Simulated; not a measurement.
**CaBeNCl: complex band structure**

Aim: relax a made-up compound, CaBeNCl, and see how good a tunnel barrier it would be. It is built by putting Be for part of the Ca in the Ca2NCl structure of space group R-3m, with the volume rescaled by atomic radii. The parent structure comes from the Materials Project.

Method: PBEsol DFT, plane waves, PAW files, in the first sound run; inputs show where later runs differ.

The structure was built from a prototype and need not be the compound's stable phase.

## (1) The starting structure

The structure is trigonal, space group R3m (No. 160). Conventional cell: a = 3.309 Å, b = 3.309 Å, c = 17.847 Å, α = 90.00°, β = 90.00°, γ = 120.00°. Ca has 3 N at 2.21 Å and 3 Cl at 2.67 Å nearest. Nearest to Be lie 3 N at 2.21 Å. Nearest to N lie 3 Ca at 2.21 Å and 3 Be at 2.21 Å. Nearest to Cl lie 3 Ca at 2.67 Å and 3 Be at 2.67 Å. It derives from Ca2NCl. Be for part of the Ca in the Ca2NCl structure of space group R-3m. Farther neighbours and most contacts between anions are not listed.

## (2) Relaxing the new crystal

The substituted atoms don't fit the parent's cell, so cell and atoms relax together. A small smearing keeps the run stable in case the gap closes on the way.

File input.yaml:

```yaml
crystal:
  lattice:
    - [1.6547182595, 0.9553520325, 5.9491526892]
    - [-1.6547182595, 0.9553520325, 5.9491526892]
    - [0.0, -1.9107040651, 5.9491526892]
  atoms:
    - { symbol: Ca, position: [0.77112642, 0.77112642, 0.77112642] }
    - { symbol: Be, position: [0.22887358, 0.22887358, 0.22887358] }
    - { symbol: "N", position: [0.5, 0.5, 0.5] }
    - { symbol: Cl, position: [0.0, 0.0, 0.0] }
kpoints:
  mp_grid: { grid: [8, 8, 8] }
scf:
  occupations: { method: gaussian, width: 0.03 }
hamiltonian:
  xc: pbesol
output:
  forces: true
  stress: true
relax:
  f_tol: 0.02
  max_steps: 60
  cell: {}
```

Command:

```console
dft run input.yaml --threads 2 --pin off --max-ram 4096MiB --backend cpu --events-out ev --progress --plain --runs-dir out
```

Numbers of over 12 decimals in the logs are rounded to 6 here.

The log of the run:

```text
basis.fft_grid_basis auto: the FFT boxes are laid along the combinations [[1, 0, -1], [0, 1, -1], [0, 0, 1]] of the cell's own vectors, 3.309, 3.309 and 6.248 Å long. The dense box has 24×24×45 points. Along the cell's own vectors, as sized, it would have 45×45×45, 3.52 times as many. Of the 6 symmetry operations that the crystal satisfies within crystal.symmetry.tolerance (time reversal apart; of a slab, those that  [...]
Engine: dft, aarch64-unknown-linux-gnu
Pseudopotentials: kind: paw
Pseudopotential: Ca, paw, valence charge 10, recommended cutoff 420 eV (normal), Ca.paw
Pseudopotential: Be, paw, valence charge 2, recommended cutoff 420 eV (normal), Be.paw
Pseudopotential: N, paw, valence charge 5, recommended cutoff 420 eV (normal), N.paw
Pseudopotential: Cl, paw, valence charge 7, recommended cutoff 420 eV (normal), Cl.paw
Functional definition: PBEsol
  exchange = pbesol_x
  correlation = pbesol_c
Crystal: 4 atoms, lattice volume = 56.428 Å³
Basis set: ecut = 420 eV, 1099 PW (Γ), FFT grids on a1−a3, a2−a3, a3, exchange–correlation on 48×48×90 points (8 copies of the dense FFT grid, shifted against one another)
Bands: 16, of which v1, the nominal top of the filled ones, is band 12 counted from 1 (11 counted from 0)
Symmetry: 6 space group operations
Space group: R3m (ITA 160), of the structure as read, at distance tolerance 3.8e-5 Å
k-points: 65 of 512 (time reversal used)
Non-local potential: Ca, projectors of the file, l = 0: 3, l = 1: 2, l = 2: 2
Non-local potential: Be, projectors of the file, l = 0: 2, l = 1: 2, l = 2: 1
Non-local potential: N, projectors of the file, l = 0: 2, l = 1: 2, l = 2: 1
Non-local potential: Cl, projectors of the file, l = 0: 2, l = 1: 2, l = 2: 2
PAW form: soft (Blöchl's): semilocal exchange-correlation on the pseudo side does not see the compensation charge
PAW frozen core: Ca, regenerated for the run's functional, and the local potential with it (the file was generated under x = pbe(κ = 0.804, μ = 0.219515), c = pbe(β = 0.066725))
PAW frozen core: Be, regenerated for the run's functional, and the local potential with it (the file was generated under x = pbe(κ = 0.804, μ = 0.219515), c = pbe(β = 0.066725))
PAW frozen core: N, regenerated for the run's functional, and the local potential with it (the file was generated under x = pbe(κ = 0.804, μ = 0.219515), c = pbe(β = 0.066725))
PAW frozen core: Cl, regenerated for the run's functional, and the local potential with it (the file was generated under x = pbe(κ = 0.804, μ = 0.219515), c = pbe(β = 0.066725))
PAW one-centre angular grid: Ca, 110 points (default); XC on 64 Gauss nodes
PAW one-centre angular grid: Be, 110 points (default); XC on 64 Gauss nodes
PAW one-centre angular grid: N, 110 points (default); XC on 64 Gauss nodes
PAW one-centre angular grid: Cl, 110 points (default); XC on 64 Gauss nodes
Initial density: superposition of atomic densities (neutral atoms: chi_scale 0, normalization atom), corrected by the library's trained network
Initial wavefunctions: pseudopotential atomic-orbital guess
Functional: x = pbesol(κ = 0.804, μ = 0.123457), c = pbesol(β = 0.046)
SCF iter   1: F=—  HF=-3326.529311 eV  |F-HF|=—  |Δ(HF+E_count)|=         —  Δρ=7.32e-3  dr2=5.19e-2  ethr=1.77e-3  ⟨swp⟩=7.0  Hψ=6380  notcnv=0
preconditioner: auto → none  [insulator: Δε(μ)=2.784 eV  Ē_g=14.190 eV  σ=0.030 eV  W_gap=1.00  n_scr=16 (ndim 8)  ℏωp=23.2 eV  f_vac=0.000  D(μ)=0.00/eV (n_scr^D=0)  ε∞_Penn≈3.7]
SCF iter   2: F=—  HF=-3326.517118 eV  |F-HF|=—  |Δ(HF+E_count)|=   1.22e-2  Δρ=2.84e-3  dr2=1.12e-2  ethr=2.16e-4  ⟨swp⟩=2.1  Hψ=2118  notcnv=0
SCF iter   3: F=—  HF=-3326.514482 eV  |F-HF|=—  |Δ(HF+E_count)|=   2.64e-3  Δρ=1.21e-3  dr2=1.10e-3  ethr=4.67e-5  ⟨swp⟩=2.0  Hψ=1689  notcnv=0
SCF iter   4: F=—  HF=-3326.514293 eV  |F-HF|=—  |Δ(HF+E_count)|=   1.89e-4  Δρ=4.33e-4  dr2=7.59e-5  ethr=4.59e-6  ⟨swp⟩=2.7  Hψ=1545  notcnv=0
SCF iter   5: F=—  HF=-3326.514277 eV  |F-HF|=—  |Δ(HF+E_count)|=   1.65e-5  Δρ=9.41e-5  dr2=2.53e-6  ethr=3.16e-7  ⟨swp⟩=2.2  Hψ=1304  notcnv=0
SCF iter   6: F=-3326.514278 eV  HF=-3326.514278 eV  |F-HF|=1.37e-8  |Δ(HF+E_count)|=   1.06e-6  Δρ=1.29e-5  dr2=6.26e-8  ethr=4.17e-10  ⟨swp⟩=3.0  Hψ=4390  notcnv=0
SCF 1 converged in 6 iterations: F = -3326.514278 eV  dr2 = 6.26e-8
  greatest PAW one-centre occupation: 0.996 electrons in one spin orbital (limit 2), on the Ca atom at site 0 (counted from 0), in its partial waves of l = 0
relax step   1: F+E_penalty+E_count = -3326.51427763 eV  Δ(F+E_penalty+E_count) = +0.000e0 eV  max|allowed force component| = 3.886e0 eV/Å  Δτ_max = 0.0000 Å  P = -0.140 GPa  Ω = 56.428 Å³  (6 SCF iters, dr2 threshold 1.00e-7 eV, accepted)
Crystal: 4 atoms, lattice volume = 55.923 Å³
Basis set: ecut = 420 eV, 1093 PW (Γ), FFT grids on a1−a3, a2−a3, a3, exchange–correlation on 48×48×90 points (8 copies of the dense FFT grid, shifted against one another)
Initial density: handed on by an earlier stage of this run
Initial wavefunctions: those handed on with the density
iter 1 solved again at ethr=7.06e-4 eV; its pass at ethr=3.10e-3 eV (dr2=1.69e-1 eV) is discarded
SCF iter   1: F=—  HF=-3327.482785 eV  |F-HF|=—  |Δ(HF+E_count)|=         —  Δρ=1.65e-2  dr2=1.72e-1  ethr=7.06e-4  ⟨swp⟩=1.0  Hψ=8050  notcnv=0
preconditioner: auto → none  [insulator: Δε(μ)=3.653 eV  Ē_g=14.395 eV  σ=0.030 eV  W_gap=1.00  n_scr=16 (ndim 8)  ℏωp=23.3 eV  f_vac=0.000  D(μ)=0.00/eV (n_scr^D=0)  ε∞_Penn≈3.6]
SCF iter   2: F=—  HF=-3327.449190 eV  |F-HF|=—  |Δ(HF+E_count)|=   3.36e-2  Δρ=6.18e-3  dr2=3.39e-2  ethr=7.06e-4  ⟨swp⟩=2.7  Hψ=1830  notcnv=0
SCF iter   3: F=—  HF=-3327.443497 eV  |F-HF|=—  |Δ(HF+E_count)|=   5.69e-3  Δρ=3.29e-3  dr2=4.65e-3  ethr=1.41e-4  ⟨swp⟩=2.3  Hψ=1708  notcnv=0
SCF iter   4: F=—  HF=-3327.443450 eV  |F-HF|=—  |Δ(HF+E_count)|=   4.73e-5  Δρ=1.34e-3  dr2=4.74e-4  ethr=1.94e-5  ⟨swp⟩=2.0  Hψ=1558  notcnv=0
SCF iter   5: F=—  HF=-3327.443591 eV  |F-HF|=—  |Δ(HF+E_count)|=   1.41e-4  Δρ=2.78e-4  dr2=1.58e-5  ethr=1.97e-6  ⟨swp⟩=2.4  Hψ=1459  notcnv=0
SCF iter   6: F=—  HF=-3327.443596 eV  |F-HF|=—  |Δ(HF+E_count)|=   5.31e-6  Δρ=4.75e-5  dr2=5.07e-7  ethr=6.60e-8  ⟨swp⟩=2.4  Hψ=1756  notcnv=0
SCF iter   7: F=-3327.443596 eV  HF=-3327.443596 eV  |F-HF|=4.60e-9  |Δ(HF+E_count)|=   2.77e-7  Δρ=8.03e-6  dr2=1.64e-8  ethr=1.67e-9  ⟨swp⟩=4.0  Hψ=3250  notcnv=0
SCF 2 converged in 7 iterations: F = -3327.443596 eV  dr2 = 1.64e-8
[...]
SCF iter   3: F=—  HF=-3327.620575 eV  |F-HF|=—  |Δ(HF+E_count)|=   2.34e-3  Δρ=2.38e-3  dr2=4.81e-3  ethr=7.07e-5  ⟨swp⟩=2.0  Hψ=1692  notcnv=0
SCF iter   4: F=—  HF=-3327.619871 eV  |F-HF|=—  |Δ(HF+E_count)|=   7.04e-4  Δρ=1.23e-3  dr2=6.62e-4  ethr=2.01e-5  ⟨swp⟩=2.0  Hψ=1599  notcnv=0
SCF iter   5: F=—  HF=-3327.619845 eV  |F-HF|=—  |Δ(HF+E_count)|=   2.63e-5  Δρ=4.52e-4  dr2=8.37e-5  ethr=2.76e-6  ⟨swp⟩=2.1  Hψ=1476  notcnv=0
SCF iter   6: F=—  HF=-3327.619858 eV  |F-HF|=—  |Δ(HF+E_count)|=   1.32e-5  Δρ=8.63e-5  dr2=2.58e-6  ethr=3.49e-7  ⟨swp⟩=2.6  Hψ=1483  notcnv=0
SCF iter   7: F=-3327.619859 eV  HF=-3327.619859 eV  |F-HF|=6.24e-9  |Δ(HF+E_count)|=   7.02e-7  Δρ=8.33e-6  dr2=2.12e-8  ethr=1.67e-9  ⟨swp⟩=4.1  Hψ=3520  notcnv=0
SCF 3 converged in 7 iterations: F = -3327.619859 eV  dr2 = 2.12e-8
relax step   3: F+E_penalty+E_count = -3327.61985875 eV  Δ(F+E_penalty+E_count) = -1.763e-1 eV  max|allowed force component| = 9.266e-1 eV/Å  Δτ_max = 0.1638 Å  P = +2.260 GPa  Ω = 52.258 Å³  energy of the carried Pulay correction = +4.489e-3 eV  (7 SCF iters, dr2 threshold 4.00e-7 eV, accepted)
[... from here on, the SCF cycles and remarks between the steps are left out ...]
relax step   4: F+E_penalty+E_count = -3327.69080234 eV  Δ(F+E_penalty+E_count) = -7.094e-2 eV  max|allowed force component| = 4.145e-1 eV/Å  Δτ_max = 0.0588 Å  P = -0.400 GPa  Ω = 53.899 Å³  energy of the carried Pulay correction = +2.682e-3 eV  (7 SCF iters, dr2 threshold 4.00e-7 eV, accepted)
relax step   5: F+E_penalty+E_count = -3327.71770077 eV  Δ(F+E_penalty+E_count) = -2.690e-2 eV  max|allowed force component| = 2.675e-1 eV/Å  Δτ_max = 0.0485 Å  P = -0.555 GPa  Ω = 54.358 Å³  energy of the carried Pulay correction = +2.186e-3 eV  (7 SCF iters, dr2 threshold 4.00e-7 eV, accepted)
relax step   6: F+E_penalty+E_count = -3327.73473008 eV  Δ(F+E_penalty+E_count) = -1.703e-2 eV  max|allowed force component| = 2.395e-1 eV/Å  Δτ_max = 0.0941 Å  P = +0.211 GPa  Ω = 55.428 Å³  energy of the carried Pulay correction = +1.046e-3 eV  (6 SCF iters, dr2 threshold 4.00e-7 eV, accepted)
relax step   7: F+E_penalty+E_count = -3327.73826320 eV  Δ(F+E_penalty+E_count) = -3.533e-3 eV  max|allowed force component| = 8.502e-2 eV/Å  Δτ_max = 0.0145 Å  P = +0.242 GPa  Ω = 55.329 Å³  energy of the carried Pulay correction = +1.151e-3 eV  (6 SCF iters, dr2 threshold 4.00e-7 eV, accepted)
relax step   8: F+E_penalty+E_count = -3327.73846495 eV  Δ(F+E_penalty+E_count) = -2.018e-4 eV  max|allowed force component| = 1.834e-2 eV/Å  Δτ_max = 0.0052 Å  P = -0.067 GPa  Ω = 55.457 Å³  energy of the carried Pulay correction = +1.015e-3 eV  (6 SCF iters, dr2 threshold 4.00e-7 eV, accepted)
relax step   9: F+E_penalty+E_count = -3327.73850642 eV  Δ(F+E_penalty+E_count) = -4.147e-5 eV  max|allowed force component| = 1.962e-3 eV/Å  Δτ_max = 0.0025 Å  P = +0.003 GPa  Ω = 55.456 Å³  energy of the carried Pulay correction = +1.017e-3 eV  (6 SCF iters, dr2 threshold 5.55e-8 eV, accepted)
relax step  10: F+E_penalty+E_count = -3327.73949320 eV  Δ(F+E_penalty+E_count) = -9.868e-4 eV  max|allowed force component| = 1.448e-3 eV/Å  Δτ_max = 0.0000 Å  P = +0.022 GPa  Ω = 55.456 Å³  stress off target by 1.71e-1 GPa  SCF on the basis re-selected at this cell (its energy is not comparable with the rows above)  (6 SCF iters)
relax step  11: F+E_penalty+E_count = -3327.73951411 eV  Δ(F+E_penalty+E_count) = -2.090e-5 eV  max|allowed force component| = 5.910e-3 eV/Å  Δτ_max = 0.0030 Å  P = +0.048 GPa  Ω = 55.496 Å³  energy of the carried Pulay correction = -4.622e-5 eV  (6 SCF iters, dr2 threshold 7.30e-8 eV, accepted)
iter 1 solved again at ethr=3.56e-6 eV; its pass at ethr=3.10e-3 eV (dr2=8.54e-4 eV) is discarded
SCF iter   1: F=—  HF=-3327.739518 eV  |F-HF|=—  |Δ(HF+E_count)|=         —  Δρ=7.82e-6  dr2=1.02e-8  ethr=3.56e-6  ⟨swp⟩=2.4  Hψ=8994  notcnv=0
eigensolver tolerance schedule: the retry pair's looser diagonalisation over-reported the residual by 83609.12 of it (diagonalisation noise at an unbounded share of the residual, at the tolerance the schedule requests for it); recorded, not acted on — ethr = c·dr2/N_el stays at c = 1.0e-1
preconditioner: auto → none  [insulator: Δε(μ)=2.283 eV  Ē_g=14.340 eV  σ=0.030 eV  W_gap=1.00  n_scr=16 (ndim 8)  ℏωp=23.4 eV  f_vac=0.000  D(μ)=0.00/eV (n_scr^D=0)  ε∞_Penn≈3.7]
SCF iter   2: F=—  HF=-3327.739557 eV  |F-HF|=—  |Δ(HF+E_count)|=   3.96e-5  Δρ=4.21e-6  dr2=7.64e-9  ethr=4.25e-11  ⟨swp⟩=3.8  Hψ=2586  notcnv=0
SCF iter   3: F=—  HF=-3327.739557 eV  |F-HF|=—  |Δ(HF+E_count)|=  2.65e-10  Δρ=2.79e-6  dr2=9.46e-10  ethr=3.19e-11  ⟨swp⟩=2.1  Hψ=1296  notcnv=0
SCF iter   4: F=—  HF=-3327.739557 eV  |F-HF|=—  |Δ(HF+E_count)|=   1.65e-9  Δρ=1.26e-6  dr2=3.16e-10  ethr=3.94e-12  ⟨swp⟩=2.0  Hψ=1430  notcnv=0
SCF iter   5: F=—  HF=-3327.739557 eV  |F-HF|=—  |Δ(HF+E_count)|=  4.51e-10  Δρ=2.52e-7  dr2=4.83e-11  ethr=1.32e-12  ⟨swp⟩=2.0  Hψ=1487  notcnv=0
SCF iter   6: F=-3327.739557 eV  HF=-3327.739557 eV  |F-HF|=4.55e-12  |Δ(HF+E_count)|=  1.18e-11  Δρ=1.07e-7  dr2=6.09e-12  ethr=1.00e-12  ⟨swp⟩=4.0  Hψ=3153  notcnv=0
SCF 12 converged in 6 iterations: F = -3327.739557 eV  dr2 = 6.09e-12
relax step  12: F+E_penalty+E_count = -3327.73955743 eV  Δ(F+E_penalty+E_count) = -4.332e-5 eV  max|allowed force component| = 5.894e-3 eV/Å  Δτ_max = 0.0000 Å  P = +0.050 GPa  Ω = 55.496 Å³  stress off target by 4.97e-2 GPa  SCF on the basis re-selected at this cell (its energy is not comparable with the rows above)  (6 SCF iters)
basis re-selected at this cell: Δ(F+E_penalty+E_count) = -4.332e-5 eV, ΔP = +0.002 GPa vs the last step (what re-selecting the basis moved, of the pressure what is left beyond the Pulay correction that the steps carried, after the strain that the cell walked since its last selection, with what the two solves' SCF thresholds leave and, on support functions, any second-order correction that the steps lacked; it is no m [...]
SCF converged after 6 iterations
Free energy (F): -3327.739557 eV
Harris-Foulkes:  -3327.739557 eV  (|F-HF|=4.55e-12)
Internal energy: -3327.739557 eV  (E = F + TS)
E sigma→0 (E₀):  -3327.739557 eV
Fermi energy:    8.012448 eV
--- Per-component energies (eV) ---
  E_band       = -106.469084
  E_kinetic    = 591.213122
  E_local      = -1177.475164  (includes V_loc(G=0)·N_el)
  E_nonlocal   = 143.319746
  E_hartree    = 404.583134
  E_xc         = -322.372770
  E_vxc        = -390.607771  (∫ρ·V_xc dr)
  E_paw        = -1657.837815  (= ΣΔE_a)
  E_vpaw       = -82.085445  (= ΣTr[D̂ρ^β])
  E_aug_tail   = 0.000178  (compensation charges beyond the density's cutoff)
  E_ewald      = -1309.404846
  E_core_change = 0.234857  (= ΣΔE_core)
  E_smearing   = -0.000000  (= −TS)
  E_closure    = 0.000000  (closes the sum)
  Σ components = -3327.739557   (vs F -3327.739557, Δ=0.00e0)
--- Forces (eV/Å), atoms counted from 1 ---
  atom   1  Ca    -0.00000000     0.00000000    -0.00069151
  atom   2  Be     0.00000000    -0.00000000     0.00383529
  atom   3  N      0.00000000     0.00000000    -0.00589440
  atom   4  Cl     0.00000000    -0.00000000     0.00275003
  max |Σ_I F_I| component: 5.86e-7 eV/Å
--- Stress (GPa, compression-positive) ---
        0.049663       0.000000      -0.000000
        0.000000       0.049663       0.000000
       -0.000000       0.000000       0.049338
  P = ⅓ Tr σ = 0.0496 GPa (0.496 kbar)
--- Relaxed structure (10 steps of the walk, 10 accepted, 2 SCFs on fresh bases) ---
  F+E_penalty+E_count = -3327.73955743 eV   max|allowed force component| = 5.894e-3 eV/Å   (the final SCF, on the basis selected at the relaxed cell)
  cell:  # Å, volume = 55.4957 Å³
    - [1.599517, 0.923482, 6.261681]
    - [-1.599517, 0.923482, 6.261681]
    - [0, -1.846963, 6.261681]
  atoms:
    - { symbol: Ca, position: [0.770392, 0.770392, 0.770392] }
    - { symbol: Be, position: [0.209876, 0.209876, 0.209876] }
    - { symbol: N, position: [0.517629, 0.517629, 0.517629] }
    - { symbol: Cl, position: [0.00210268, 0.00210268, 0.00210268] }
```

Run time: 27 s. Hardware: 2 threads of Arm Neoverse V2, shared host; peak memory 0.39 GiB; 53 s of CPU time.

Step by step:

```tsv
step	energy less that of the first step (eV)	largest force component (eV/Å)	pressure (GPa)	volume (Å³)
1	0.0000	3.8860	-0.14	56.43
2	-0.9293	1.5905	-2.32	55.92
3	-1.1056	0.9266	2.26	52.26
4	-1.1765	0.4145	-0.40	53.90
5	-1.2034	0.2675	-0.56	54.36
6	-1.2205	0.2395	0.21	55.43
7	-1.2240	0.0850	0.24	55.33
8	-1.2242	0.0183	-0.07	55.46
9	-1.2242	0.0020	0.00	55.46
10*	-1.2252	0.0014	0.02	55.46
11	-1.2252	0.0059	0.05	55.50
12*	-1.2253	0.0059	0.05	55.50
```

Relaxation steps marked * repeat the geometry before them on a plane-wave basis chosen anew for their cell, so energy and pressure can jump there.

Forces are held to the 6 operations that the run works with; a distortion that breaks them can't arise in this run.

```tsv
conventional cell, symmetrised	before	after	change
a (Å)	3.309	3.199	-3.3 %
b (Å)	3.309	3.199	-3.3 %
c (Å)	17.847	18.785	+5.3 %
volume (Å³/atom)	14.11	13.87	-1.7 %
```

The atoms that moved most (Å, as changes of fractional coordinates times the final cell):

```tsv
atom	dx	dy	dz	length
Be2	0.000	0.000	-0.357	0.357
N3	0.000	0.000	0.331	0.331
Cl4	0.000	0.000	0.039	0.039
Ca1	0.000	0.000	-0.014	0.014
```

Final coordinates:

```xyz
4
Lattice="1.5995 0.9235 6.2617 -1.5995 0.9235 6.2617 0.0000 -1.8470 6.2617" Properties=species:S:1:pos:R:3 pbc="T T T"
Ca    0.0000    0.0000   14.4718
Be    0.0000    0.0000    3.9425
N     0.0000    0.0000    9.7237
Cl    0.0000    0.0000    0.0395
```

Numbers from this step:

| Property | Result |
| --- | --- |
| free energy | -3327.7396 eV |
| Fermi energy | 8.012 eV |
| pressure | 0.04955 GPa |

The largest force component on a free atom ends at 0.0059 eV/Å.

(Continued in part 2 of 3.)

[Logs are printed without paths, hosts, clocks, repeated set-up lines and the standing remarks that a program may print on its own settings, such as how far it seeks lower states.]

[Hosts, paths, dates, database ids (printed as entryN), source tags and the programs' standing remarks are cut or masked in the printed files.]
